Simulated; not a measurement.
# Ca2AlBiO6: complex band structure

Wanted: the relaxed cell of Ca2AlBiO6, its band edges and its decay constants. It is built by putting Ca for Ba, Al for Lu in the Ba2LuBiO6 structure of space group R-3, with the volume rescaled by atomic radii. The parent structure comes from the Materials Project.

Main program and level: unnamed code; PBE DFT, plane waves, PAW files, in the first sound run; inputs show where later runs differ.

The structure was built from a prototype and need not be the compound's stable phase.

### 1. Starting point

Symmetry: R-3, No. 148, trigonal system. Conventional cell: a = 5.557 Å, b = 5.557 Å, c = 13.599 Å, α = 90.00°, β = 90.00°, γ = 120.00°. Nearest to Ca lie 12 O at 2.68 to 2.87 Å. Nearest to Al lie 6 O at 1.99 Å. Bi has 6 O at 1.95 Å nearest. Nearest to O lie 1 Bi at 1.95 Å and 1 Al at 1.99 Å and 4 Ca at 2.68 to 2.87 Å. It derives from Ba2LuBiO6. Ca for Ba, Al for Lu in the Ba2LuBiO6 structure of space group R-3. Farther neighbours and most contacts between anions are not listed.

### 2. Cell and atoms at rest

The substituted atoms don't fit the parent's cell, so cell and atoms relax together. A small smearing keeps the run stable in case the gap closes on the way.

input.yaml reads:

```yaml
crystal:
  lattice:
    - [2.7782680241, 1.6040337916, 4.5328622502]
    - [-2.7782680241, 1.6040337916, 4.5328622502]
    - [0.0, -3.2080675831, 4.5328622502]
  atoms:
    - { symbol: Ca, position: [0.749236, 0.749236, 0.749236] }
    - { symbol: Ca, position: [0.250764, 0.250764, 0.250764] }
    - { symbol: Al, position: [0.0, 0.0, 0.0] }
    - { symbol: Bi, position: [0.5, 0.5, 0.5] }
    - { symbol: O, position: [0.235537, 0.74641, 0.269856] }
    - { symbol: O, position: [0.74641, 0.269856, 0.235537] }
    - { symbol: O, position: [0.269856, 0.235537, 0.74641] }
    - { symbol: O, position: [0.764463, 0.25359, 0.730144] }
    - { symbol: O, position: [0.25359, 0.730144, 0.764463] }
    - { symbol: O, position: [0.730144, 0.764463, 0.25359] }
kpoints:
  mp_grid: { grid: [6, 6, 6] }
scf:
  occupations: { method: gaussian, width: 0.03 }
hamiltonian:
  xc: pbe
output:
  forces: true
  stress: true
relax:
  f_tol: 0.02
  max_steps: 60
  cell: {}
```

Started as:

```console
$ dft run input.yaml --threads 2 --pin off --max-ram 4096MiB --backend cpu --events-out ev --progress --plain --runs-dir out
```

Numbers of over 12 decimals in the logs are rounded to 6 here.

What it wrote:

```text
Engine: dft, aarch64-unknown-linux-gnu
Pseudopotentials: kind: paw
Pseudopotential: Ca, paw, valence charge 10, recommended cutoff 420 eV (normal), Ca.paw
Pseudopotential: Al, paw, valence charge 3, recommended cutoff 420 eV (normal), Al.paw
Pseudopotential: Bi, paw, valence charge 15, recommended cutoff 420 eV (normal), Bi.paw
Pseudopotential: O, paw, valence charge 6, recommended cutoff 420 eV (normal), O.paw
Functional definition: PBE
  parameter kappa = 0.804
  parameter beta = 0.066725
  exchange = pbe_x(kappa = kappa, mu = beta*pi^2/3)
  correlation = pbe_c(beta = beta)
Crystal: 10 atoms, lattice volume = 121.202 Å³
Basis set: ecut = 420 eV, 2421 PW (Γ), exchange–correlation on 80×80×80 points (8 copies of the dense FFT grid, shifted against one another)
Bands: 47, of which v1, the nominal top of the filled ones, is band 37 counted from 1 (36 counted from 0)
Symmetry: 6 space group operations
Space group: R-3 (ITA 148), of the structure as read, at distance tolerance 4.9e-5 Å
k-points: 40 of 216
Non-local potential: Ca, projectors of the file, l = 0: 3, l = 1: 2, l = 2: 2
Non-local potential: Al, projectors of the file, l = 0: 2, l = 1: 2, l = 2: 1
Non-local potential: Bi, projectors of the file, l = 0: 2, l = 1: 2, l = 2: 2, l = 3: 2
Non-local potential: O, projectors of the file, l = 0: 2, l = 1: 2, l = 2: 1
PAW form: soft (Blöchl's): semilocal exchange-correlation on the pseudo side does not see the compensation charge
PAW one-centre angular grid: Ca, 110 points (default); XC on 64 Gauss nodes
PAW one-centre angular grid: Al, 110 points (default); XC on 64 Gauss nodes
PAW one-centre angular grid: Bi, 590 points (default); XC on 64 Gauss nodes
PAW one-centre angular grid: O, 110 points (default); XC on 64 Gauss nodes
Initial density: superposition of atomic densities (neutral atoms: chi_scale 0, normalization atom), corrected by the library's trained network
Initial wavefunctions: pseudopotential atomic-orbital guess
Functional: x = pbe(κ = 0.804, μ = 0.219515), c = pbe(β = 0.066725)
SCF iter   1: F=—  HF=-19977.405628 eV  |F-HF|=—  |Δ(HF+E_count)|=         —  Δρ=2.48e-3  dr2=1.14e-2  ethr=1.77e-3  ⟨swp⟩=8.2  Hψ=9177  notcnv=0  defer=6
preconditioner: auto → Resta (q_TF=auto, 2.513 Å⁻¹)  ε∞=3.8  [insulator: Δε(μ)=2.051 eV  Ē_g=16.894 eV  σ=0.030 eV  W_gap=1.00  n_scr=26 (ndim 8)  ℏωp=28.2 eV  f_vac=0.000  D(μ)=0.00/eV (n_scr^D=0)  ε∞_Penn≈3.8]
SCF iter   2: F=—  HF=-19977.404729 eV  |F-HF|=—  |Δ(HF+E_count)|=   8.99e-4  Δρ=1.27e-3  dr2=2.43e-3  ethr=1.54e-5  ⟨swp⟩=2.4  Hψ=3513  notcnv=0  defer=136
SCF iter   3: F=—  HF=-19977.404454 eV  |F-HF|=—  |Δ(HF+E_count)|=   2.75e-4  Δρ=5.58e-4  dr2=5.50e-4  ethr=3.28e-6  ⟨swp⟩=2.0  Hψ=2445  notcnv=0  defer=136
SCF iter   4: F=—  HF=-19977.404320 eV  |F-HF|=—  |Δ(HF+E_count)|=   1.34e-4  Δρ=1.27e-4  dr2=2.92e-5  ethr=7.43e-7  ⟨swp⟩=2.0  Hψ=2422  notcnv=0  defer=136
SCF iter   5: F=—  HF=-19977.404357 eV  |F-HF|=—  |Δ(HF+E_count)|=   3.67e-5  Δρ=3.25e-5  dr2=7.51e-7  ethr=3.95e-8  ⟨swp⟩=2.0  Hψ=2729  notcnv=0  defer=136
SCF iter   6: F=-19977.404357 eV  HF=-19977.404357 eV  |F-HF|=3.19e-8  |Δ(HF+E_count)|=   1.93e-7  Δρ=5.71e-6  dr2=2.23e-8  ethr=1.35e-10  ⟨swp⟩=5.0  Hψ=7031  notcnv=0
SCF 1 converged in 6 iterations: F = -19977.404357 eV  dr2 = 2.23e-8
  greatest PAW one-centre occupation: 0.997 electrons in one spin orbital (limit 2), on the Bi atom at site 3 (counted from 0), in its partial waves of l = 2
relax step   1: F+E_penalty+E_count = -19977.40435731 eV  Δ(F+E_penalty+E_count) = +0.000e0 eV  max|allowed force component| = 3.703e0 eV/Å  Δτ_max = 0.0000 Å  P = +10.709 GPa  Ω = 121.202 Å³  (6 SCF iters, dr2 threshold 1.00e-7 eV, accepted)
Crystal: 10 atoms, lattice volume = 126.738 Å³
Basis set: ecut = 420 eV, 2445 PW (Γ), exchange–correlation on 80×80×80 points (8 copies of the dense FFT grid, shifted against one another)
Initial density: handed on by an earlier stage of this run
Initial wavefunctions: those handed on with the density
iter 1 solved again at ethr=3.11e-4 eV; its pass at ethr=3.10e-3 eV (dr2=2.30e-1 eV) is discarded
SCF iter   1: F=—  HF=-19978.964227 eV  |F-HF|=—  |Δ(HF+E_count)|=         —  Δρ=1.93e-2  dr2=2.30e-1  ethr=3.11e-4  ⟨swp⟩=2.5  Hψ=9483  notcnv=0
preconditioner: auto → Resta (q_TF=auto, 2.494 Å⁻¹)  ε∞=3.8  [insulator: Δε(μ)=0.756 eV  Ē_g=16.574 eV  σ=0.030 eV  W_gap=1.00  n_scr=26 (ndim 8)  ℏωp=27.6 eV  f_vac=0.000  D(μ)=0.00/eV (n_scr^D=0)  ε∞_Penn≈3.8]
SCF iter   2: F=—  HF=-19978.912897 eV  |F-HF|=—  |Δ(HF+E_count)|=   5.13e-2  Δρ=8.27e-3  dr2=2.92e-2  ethr=3.11e-4  ⟨swp⟩=3.0  Hψ=3431  notcnv=0
SCF iter   3: F=—  HF=-19978.910509 eV  |F-HF|=—  |Δ(HF+E_count)|=   2.39e-3  Δρ=3.22e-3  dr2=5.26e-3  ethr=3.95e-5  ⟨swp⟩=2.2  Hψ=2967  notcnv=0
SCF iter   4: F=—  HF=-19978.910763 eV  |F-HF|=—  |Δ(HF+E_count)|=   2.53e-4  Δρ=5.94e-4  dr2=2.82e-4  ethr=7.10e-6  ⟨swp⟩=2.1  Hψ=2671  notcnv=0
SCF iter   5: F=—  HF=-19978.910940 eV  |F-HF|=—  |Δ(HF+E_count)|=   1.77e-4  Δρ=1.04e-4  dr2=6.74e-6  ethr=3.81e-7  ⟨swp⟩=2.0  Hψ=2699  notcnv=0
SCF iter   6: F=-19978.910946 eV  HF=-19978.910946 eV  |F-HF|=1.75e-7  |Δ(HF+E_count)|=   5.99e-6  Δρ=1.46e-5  dr2=2.25e-7  ethr=1.35e-9  ⟨swp⟩=5.0  Hψ=6966  notcnv=0
SCF 2 converged in 6 iterations: F = -19978.910946 eV  dr2 = 2.25e-7
  greatest PAW one-centre occupation: 0.995 electrons in one spin orbital (limit 2), on the Bi atom at site 3 (counted from 0), in its partial waves of l = 2
relax step   2: F+E_penalty+E_count = -19978.91094628 eV  Δ(F+E_penalty+E_count) = -1.507e0 eV  max|allowed force component| = 5.580e-1 eV/Å  Δτ_max = 0.1086 Å  P = -3.070 GPa  Ω = 126.738 Å³  energy of the carried Pulay correction = -2.035e-2 eV  (6 SCF iters, dr2 threshold 1.00e-6 eV, accepted)
Crystal: 10 atoms, lattice volume = 123.471 Å³
iter 1 solved again at ethr=2.19e-4 eV; its pass at ethr=3.10e-3 eV (dr2=1.62e-1 eV) is discarded
SCF iter   1: F=—  HF=-19979.428661 eV  |F-HF|=—  |Δ(HF+E_count)|=         —  Δρ=1.76e-2  dr2=1.62e-1  ethr=2.19e-4  ⟨swp⟩=2.8  Hψ=9197  notcnv=0
preconditioner: auto → Resta (q_TF=auto, 2.505 Å⁻¹)  ε∞=3.8  [insulator: Δε(μ)=1.140 eV  Ē_g=16.728 eV  σ=0.030 eV  W_gap=1.00  n_scr=26 (ndim 8)  ℏωp=28.0 eV  f_vac=0.000  D(μ)=0.00/eV (n_scr^D=0)  ε∞_Penn≈3.8]
SCF iter   2: F=—  HF=-19979.416563 eV  |F-HF|=—  |Δ(HF+E_count)|=   1.21e-2  Δρ=9.21e-3  dr2=5.20e-2  ethr=2.19e-4  ⟨swp⟩=2.9  Hψ=2373  notcnv=0
SCF iter   3: F=—  HF=-19979.417229 eV  |F-HF|=—  |Δ(HF+E_count)|=   6.65e-4  Δρ=2.92e-3  dr2=8.17e-3  ethr=7.02e-5  ⟨swp⟩=3.2  Hψ=3137  notcnv=0  defer=7
[...]
relax step   5: F+E_penalty+E_count = -19979.86125580 eV  Δ(F+E_penalty+E_count) = -4.570e-2 eV  max|allowed force component| = 1.584e-1 eV/Å  Δτ_max = 0.0294 Å  P = +1.237 GPa  Ω = 121.101 Å³  energy of the carried Pulay correction = +3.806e-4 eV  (6 SCF iters, dr2 threshold 1.00e-6 eV, accepted)
relax step   6: F+E_penalty+E_count = -19979.87527604 eV  Δ(F+E_penalty+E_count) = -1.402e-2 eV  max|allowed force component| = 1.411e-1 eV/Å  Δτ_max = 0.0625 Å  P = +0.504 GPa  Ω = 121.852 Å³  energy of the carried Pulay correction = -2.434e-3 eV  (6 SCF iters, dr2 threshold 1.00e-6 eV, accepted)
relax step   7: F+E_penalty+E_count = -19979.88058901 eV  Δ(F+E_penalty+E_count) = -5.313e-3 eV  max|allowed force component| = 5.558e-2 eV/Å  Δτ_max = 0.0323 Å  P = -0.059 GPa  Ω = 122.327 Å³  energy of the carried Pulay correction = -4.209e-3 eV  (6 SCF iters, dr2 threshold 1.00e-6 eV, accepted)
relax step   8: F+E_penalty+E_count = -19979.88257189 eV  Δ(F+E_penalty+E_count) = -1.983e-3 eV  max|allowed force component| = 3.832e-3 eV/Å  Δτ_max = 0.0228 Å  P = +0.040 GPa  Ω = 122.395 Å³  energy of the carried Pulay correction = -4.462e-3 eV  (6 SCF iters, dr2 threshold 1.93e-7 eV, accepted)
relax step   9: F+E_penalty+E_count = -19979.88258998 eV  Δ(F+E_penalty+E_count) = -1.809e-5 eV  max|allowed force component| = 9.202e-4 eV/Å  Δτ_max = 0.0013 Å  P = +0.001 GPa  Ω = 122.413 Å³  energy of the carried Pulay correction = -4.529e-3 eV  (6 SCF iters, dr2 threshold 3.38e-8 eV, accepted)
relax step  10: F+E_penalty+E_count = -19979.88811616 eV  Δ(F+E_penalty+E_count) = -5.526e-3 eV  max|allowed force component| = 1.155e-3 eV/Å  Δτ_max = 0.0000 Å  P = +0.092 GPa  Ω = 122.413 Å³  stress off target by 1.46e-1 GPa  SCF on the basis re-selected at this cell (its energy is not comparable with the rows above)  (6 SCF iters)
relax step  11: F+E_penalty+E_count = -19979.88787667 eV  Δ(F+E_penalty+E_count) = +2.395e-4 eV  max|allowed force component| = 7.430e-4 eV/Å  Δτ_max = 0.0006 Å  P = -0.007 GPa  Ω = 122.489 Å³  energy of the carried Pulay correction = -2.909e-4 eV  (6 SCF iters, dr2 threshold 5.32e-8 eV, accepted)
iter 1 solved again at ethr=8.11e-8 eV; its pass at ethr=3.10e-3 eV (dr2=6.00e-5 eV) is discarded
SCF iter   1: F=—  HF=-19979.888113 eV  |F-HF|=—  |Δ(HF+E_count)|=         —  Δρ=2.31e-5  dr2=1.82e-8  ethr=8.11e-8  ⟨swp⟩=4.1  Hψ=14694  notcnv=0
preconditioner: auto → Resta (q_TF=auto, 2.508 Å⁻¹)  ε∞=3.7  [insulator: Δε(μ)=1.474 eV  Ē_g=17.097 eV  σ=0.030 eV  W_gap=1.00  n_scr=26 (ndim 8)  ℏωp=28.1 eV  f_vac=0.000  D(μ)=0.00/eV (n_scr^D=0)  ε∞_Penn≈3.7]
SCF iter   2: F=—  HF=-19979.888152 eV  |F-HF|=—  |Δ(HF+E_count)|=   3.87e-5  Δρ=1.17e-5  dr2=4.65e-9  ethr=2.46e-11  ⟨swp⟩=2.8  Hψ=4336  notcnv=0
SCF iter   3: F=—  HF=-19979.888153 eV  |F-HF|=—  |Δ(HF+E_count)|=   1.72e-6  Δρ=6.01e-7  dr2=1.94e-10  ethr=6.28e-12  ⟨swp⟩=2.1  Hψ=2951  notcnv=0
iter 4 did not close the SCF: its close was put off for the readings that it lacked (scf_convergence_deferred on its scf_iter line)
SCF iter   4: F=-19979.888153 eV  HF=-19979.888153 eV  |F-HF|=1.86e-10  |Δ(HF+E_count)|=   1.07e-9  Δρ=1.79e-7  dr2=1.11e-11  ethr=1.00e-12  ⟨swp⟩=1.1  Hψ=1948  notcnv=0
iter 5 did not close the SCF: its close was put off for the readings that it lacked (scf_convergence_deferred on its scf_iter line)
SCF iter   5: F=-19979.888153 eV  HF=-19979.888153 eV  |F-HF|=7.28e-12  |Δ(HF+E_count)|=  1.93e-10  Δρ=5.32e-8  dr2=2.06e-12  ethr=1.00e-12  ⟨swp⟩=1.0  Hψ=1880  notcnv=0
iter 6 did not close the SCF: its close was put off for the readings that it lacked (scf_convergence_deferred on its scf_iter line)
SCF iter   6: F=-19979.888153 eV  HF=-19979.888153 eV  |F-HF|=0.00e0  |Δ(HF+E_count)|=    0.00e0  Δρ=5.29e-9  dr2=4.20e-14  ethr=1.00e-12  ⟨swp⟩=1.0  Hψ=1880  notcnv=0
iter 7 did not close the SCF: its close was put off for the readings that it lacked (scf_convergence_deferred on its scf_iter line)
SCF iter   7: F=-19979.888153 eV  HF=-19979.888153 eV  |F-HF|=7.28e-12  |Δ(HF+E_count)|=  3.64e-12  Δρ=1.98e-9  dr2=4.84e-15  ethr=1.00e-12  ⟨swp⟩=1.0  Hψ=1880  notcnv=0
SCF iter   8: F=-19979.888153 eV  HF=-19979.888153 eV  |F-HF|=0.00e0  |Δ(HF+E_count)|=    0.00e0  Δρ=2.32e-10  dr2=4.80e-17  ethr=1.00e-12  ⟨swp⟩=1.0  Hψ=3920  notcnv=0
SCF 12 converged in 8 iterations: F = -19979.888153 eV  dr2 = 4.80e-17
relax step  12: F+E_penalty+E_count = -19979.88815325 eV  Δ(F+E_penalty+E_count) = -2.766e-4 eV  max|allowed force component| = 7.511e-4 eV/Å  Δτ_max = 0.0000 Å  P = -0.005 GPa  Ω = 122.489 Å³  stress off target by 8.02e-3 GPa  SCF on the basis re-selected at this cell (its energy is not comparable with the rows above)  (8 SCF iters)
basis re-selected at this cell: Δ(F+E_penalty+E_count) = -2.766e-4 eV, ΔP = +0.001 GPa vs the last step (what re-selecting the basis moved, of the pressure what is left beyond the Pulay correction that the steps carried, after the strain that the cell walked since its last selection, with what the two solves' SCF thresholds leave and, on support functions, any second-order correction that the steps lacked; it is no m [...]
SCF converged after 8 iterations
Free energy (F): -19979.888153 eV
Harris-Foulkes:  -19979.888153 eV  (|F-HF|=0.00e0)
Internal energy: -19979.888153 eV  (E = F + TS)
E sigma→0 (E₀):  -19979.888153 eV
Fermi energy:    8.935226 eV
--- Per-component energies (eV) ---
  E_band       = -266.775302
  E_kinetic    = 1941.621758
  E_local      = -4523.152492  (includes V_loc(G=0)·N_el)
  E_nonlocal   = 994.727085
  E_hartree    = 1523.944895
  E_xc         = -909.612064
  E_vxc        = -1083.387385  (∫ρ·V_xc dr)
  E_paw        = -13804.081699  (= ΣΔE_a)
  E_vpaw       = -644.487961  (= ΣTr[D̂ρ^β])
  E_aug_tail   = 0.013902  (compensation charges beyond the density's cutoff)
  E_ewald      = -5203.349539
  E_smearing   = -0.000000  (= −TS)
  E_closure    = 0.000000  (closes the sum)
  Σ components = -19979.888153   (vs F -19979.888153, Δ=0.00e0)
--- Forces (eV/Å), atoms counted from 1 ---
  atom   1  Ca     0.00000000    -0.00000000    -0.00003931
  atom   2  Ca    -0.00000000     0.00000000     0.00003931
  atom   3  Al     0.00000000     0.00000000    -0.00000000
  atom   4  Bi     0.00000000     0.00000000    -0.00000000
  atom   5  O     -0.00057025    -0.00051442     0.00006515
  atom   6  O     -0.00016038     0.00075106     0.00006515
  atom   7  O      0.00073063    -0.00023664     0.00006515
  atom   8  O      0.00057025     0.00051442    -0.00006515
  atom   9  O      0.00016038    -0.00075106    -0.00006515
  atom  10  O     -0.00073063     0.00023664    -0.00006515
  max |Σ_I F_I| component: 6.07e-18 eV/Å
--- Stress (GPa, compression-positive) ---
       -0.004008      -0.000000      -0.000000
        0.000000      -0.004008      -0.000000
       -0.000000      -0.000000      -0.008017
  P = ⅓ Tr σ = -0.0053 GPa (-0.053 kbar)
--- Relaxed structure (10 steps of the walk, 10 accepted, 2 SCFs on fresh bases) ---
  F+E_penalty+E_count = -19979.88815325 eV   max|allowed force component| = 7.511e-4 eV/Å   (the final SCF, on the basis selected at the relaxed cell)
  cell:  # Å, volume = 122.4889 Å³
    - [2.807973, 1.621184, 4.484563]
    - [-2.807973, 1.621184, 4.484563]
    - [-2.2383398889446734e-19, -3.242368, 4.484563]
  atoms:
    - { symbol: Ca, position: [0.761491, 0.761491, 0.761491] }
    - { symbol: Ca, position: [0.238509, 0.238509, 0.238509] }
    - { symbol: Al, position: [-2.5384652341747856e-19, -6.404318952431102e-19, 0] }
    - { symbol: Bi, position: [0.500000, 0.500000, 0.500000] }
    - { symbol: O, position: [0.150248, 0.770573, 0.325704] }
    - { symbol: O, position: [0.770573, 0.325704, 0.150248] }
    - { symbol: O, position: [0.325704, 0.150248, 0.770573] }
    - { symbol: O, position: [0.849752, 0.229427, 0.674296] }
    - { symbol: O, position: [0.229427, 0.674296, 0.849752] }
    - { symbol: O, position: [0.674296, 0.849752, 0.229427] }
```

Run time: 55 s. Hardware: 2 threads of Arm Neoverse V2, shared host; peak memory 0.53 GiB.

The steps of the relaxation:

```csv
step,energy less that of the first step (eV),largest force component (eV/Å),pressure (GPa),volume (Å³)
1,0.0000,3.7028,10.71,121.20
2,-1.5066,0.5580,-3.07,126.74
3,-2.0118,0.6013,-0.65,123.47
4,-2.4112,0.3451,2.98,119.89
5,-2.4569,0.1584,1.24,121.10
6,-2.4709,0.1411,0.50,121.85
7,-2.4762,0.0556,-0.06,122.33
8,-2.4782,0.0038,0.04,122.39
9,-2.4782,0.0009,0.00,122.41
10*,-2.4838,0.0012,0.09,122.41
11,-2.4835,0.0007,-0.01,122.49
12*,-2.4838,0.0008,-0.01,122.49
```

Relaxation steps marked * repeat the geometry before them on a plane-wave basis chosen anew for their cell, so energy and pressure can jump there.

Forces are held to the 6 operations that the run works with; a distortion that breaks them can't arise in this run.

```csv
"conventional cell, symmetrised",before,after,change
a (Å),5.557,5.616,+1.1 %
b (Å),5.557,5.616,+1.1 %
c (Å),13.599,13.454,-1.1 %
volume (Å³/atom),12.12,12.25,+1.1 %
```

The atoms that moved most (Å, as changes of fractional coordinates times the final cell):

```csv
atom,dx,dy,dz,length
O8,0.307,0.280,0.024,0.417
O6,-0.089,0.406,-0.024,0.417
O7,0.396,-0.126,-0.024,0.417
O5,-0.307,-0.280,-0.024,0.417
O9,0.089,-0.406,0.024,0.417
O10,-0.396,0.126,0.024,0.417
Ca2,0.000,0.000,-0.165,0.165
Ca1,0.000,0.000,0.165,0.165
```

This step gave:

| Quantity | Value |
| --- | --- |
| free energy | -19979.8882 eV |
| Fermi energy | 8.935 eV |
| pressure | -0.005344 GPa |

The largest force component on a free atom ends at 7.5e-4 eV/Å.

### 3. Band edges

The energy window and the wavevectors of the next steps follow from the band edges, so these are searched first, off the mesh as well.

input.yaml reads:

```yaml
crystal:
  lattice:
    - [2.8079729036, 1.6211839118, 4.4845633585]
    - [-2.8079729036, 1.6211839118, 4.4845633585]
    - [0.0, -3.2423678235, 4.4845633585]
  atoms:
    - { symbol: Ca, position: [0.7614906952, 0.7614906952, 0.7614906952] }
    - { symbol: Ca, position: [0.2385093048, 0.2385093048, 0.2385093048] }
    - { symbol: Al, position: [0.0, 0.0, 0.0] }
    - { symbol: Bi, position: [0.5, 0.5, 0.5] }
    - { symbol: O, position: [0.1502481122, 0.7705733489, 0.3257044473] }
    - { symbol: O, position: [0.7705733489, 0.3257044473, 0.1502481122] }
    - { symbol: O, position: [0.3257044473, 0.1502481122, 0.7705733489] }
    - { symbol: O, position: [0.8497518878, 0.2294266511, 0.6742955527] }
    - { symbol: O, position: [0.2294266511, 0.6742955527, 0.8497518878] }
    - { symbol: O, position: [0.6742955527, 0.8497518878, 0.2294266511] }
kpoints:
  mp_grid: { grid: [6, 6, 6] }
  band_path: { path: [VBM, CBM], npoints: 30 }
scf:
  occupations: { method: fixed }
hamiltonian:
  xc: pbe
output:
  eigenvalues: true
  write_potential: true
  write_density: true
  volumetric_format: npy
```

What it wrote:

```text
[...]
Crystal: 10 atoms, lattice volume = 122.489 Å³
Basis set: ecut = 420 eV, 2391 PW (Γ)
Bands: 47, of which v1, the nominal top of the filled ones, is band 37 counted from 1 (36 counted from 0)
Symmetry: 6 space group operations
[...]
k-points: 40 of 216
[...]
SCF iter   1: F=—  HF=-19979.886659 eV  |F-HF|=—  |Δ(HF+E_count)|=         —  Δρ=2.46e-3  dr2=4.47e-3  ethr=1.77e-3  ⟨swp⟩=5.7  Hψ=6642  notcnv=0  defer=310
[...]
SCF iter   6: F=-19979.888226 eV  HF=-19979.888226 eV  |F-HF|=3.46e-8  |Δ(HF+E_count)|=   3.52e-7  Δρ=5.70e-6  dr2=3.55e-8  ethr=1.35e-10  ⟨swp⟩=11.8  Hψ=10267  notcnv=0
SCF 1 converged in 6 iterations: F = -19979.888226 eV  dr2 = 3.55e-8
[...]
NSCF: frozen V_eff on 40 k-points
[...]
SCF converged after 6 iterations
Free energy (F): -19979.888226 eV
[...]
Internal energy: -19979.888226 eV  (E = F + TS)
E sigma→0 (E₀):  -19979.888226 eV
Fermi energy:    8.197760 eV
[...]
--- Band table (eV; the first three rows and the last of 40) ---
  k-point 0: bands = [... 33 lower, 7.7120, 8.0071, 8.0071, 8.0661, 9.6719, 13.4404, 14.5278, 14.5278, ... 6 higher]
  k-point 1: bands = [... 33 lower, 7.6975, 7.9865, 8.0553, 8.0863, 9.8957, 13.6524, 14.4893, 14.6733, ... 6 higher]
  k-point 2: bands = [... 33 lower, 7.7571, 7.9705, 7.9974, 8.1043, 10.3042, 14.0833, 14.7113, 14.9618, ... 6 higher]
  k-point 39: bands = [... 33 lower, 7.6296, 7.6296, 7.6981, 7.6981, 10.6358, 14.1401, 15.1828, 15.1828, ... 6 higher]
```

The job ended after 19 s (2 threads; peak memory 0.48 GiB; 38 s of CPU time).

The column dr2 measures how far the density is from self-consistency, as an energy; F and HF (Harris–Foulkes) agree once it is small.

Numbers from this step:

```
Fermi energy        : 8.198 eV
gap on the k-mesh   : 1.474 eV
gap on path         : 1.474 eV, by band count; negative where bands overlap
direct gap on path  : 1.606 eV
edge places on path : 0, 0.7971 1/A along the path
```

Electronic bands along the path, in eV, zero at the Fermi level (highest filled level under fixed occupations); v1 is the highest filled band, c1 the lowest empty one:

```csv
point,v4,v3,v2,v1,c1,c2,c3,c4
VBM,-0.63,-0.50,-0.45,0.00,2.53,6.58,6.67,7.29
halfway,-0.53,-0.34,-0.27,-0.14,2.02,5.81,6.43,6.77
CBM,-0.49,-0.19,-0.19,-0.13,1.47,5.24,6.33,6.33
```

The searched edges give 1.47 eV, as on the mesh.

(Continued in part 2 of 4.)

[Logs are printed without paths, hosts, clocks, repeated set-up lines and the standing remarks that a program may print on its own settings, such as how far it seeks lower states.]

[Hosts, paths, dates, database ids (printed as entryN), source tags and the programs' standing remarks are cut or masked in the printed files.]
